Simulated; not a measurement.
Computed results, one entry a study.

**H-type MoSe2 bilayer (3R stacking) in a perpendicular field**

The cell holds 6 atoms: 4 Se and 2 Mo. Cell: a = 3.283 Å, b = 3.283 Å, c = 27.733 Å, α = 90.0°, β = 90.0°, γ = 120.0°. Regions: layer 1: 2H-MoSe2, 3 atoms (2 Se and 1 Mo); layer 2: 2H-MoSe2, 3 atoms (2 Se and 1 Mo). Vacuum lies along c.

* method: plane-wave DFT, PBE-D4, built-in PAW (and 3 further levels or steps)
* program: unnamed code
* settings of one run: cutoff 420 eV, 18×18×1 k-mesh, smearing width 0.05 eV, 2 layers, stack H-type MoSe2 bilayer (3R stacking)
* cost: 10 runs, 5.3 min in all on 4 threads of Intel Xeon Platinum 8559C (Emerald Rapids), shared host (the runs of this entry)
* notes: The program’s warnings: xc potential rough in thin density. Semilocal functionals give gaps that are too small, and excitons are not included. The field series itself is without spin-orbit coupling.
* gap without field: 1.13 eV
* ionisation energy, upper face: 5.00 eV
* electron affinity, upper face: 3.87 eV
* step between the vacuum levels: -0.0669 eV
* equivalent conductor thickness, atoms held: 11.2 Å
* largest split over 2k that stays linear in k at 0.2 V/Å: 0.0724 eV Å

The induced dipole equals that of a perfect conductor 11.25 Å thick, while the outer atoms lie 9.73 Å apart; an out-of-plane ε follows only once a thickness t is chosen, by 1 − 1/ε = 11.25 Å / t. The two faces differ: the vacuum level above lies 0.07 eV lower than the one below.

[Hosts, paths, dates, database ids (printed as entryN), source tags and the programs' standing remarks are cut or masked in the printed files.]

[Maps of the electrostatic potential energy from the program leave out the sawtooth potential of an applied field or a dipole correction, so their vacuum need not be flat; planar profiles and work functions include it.]
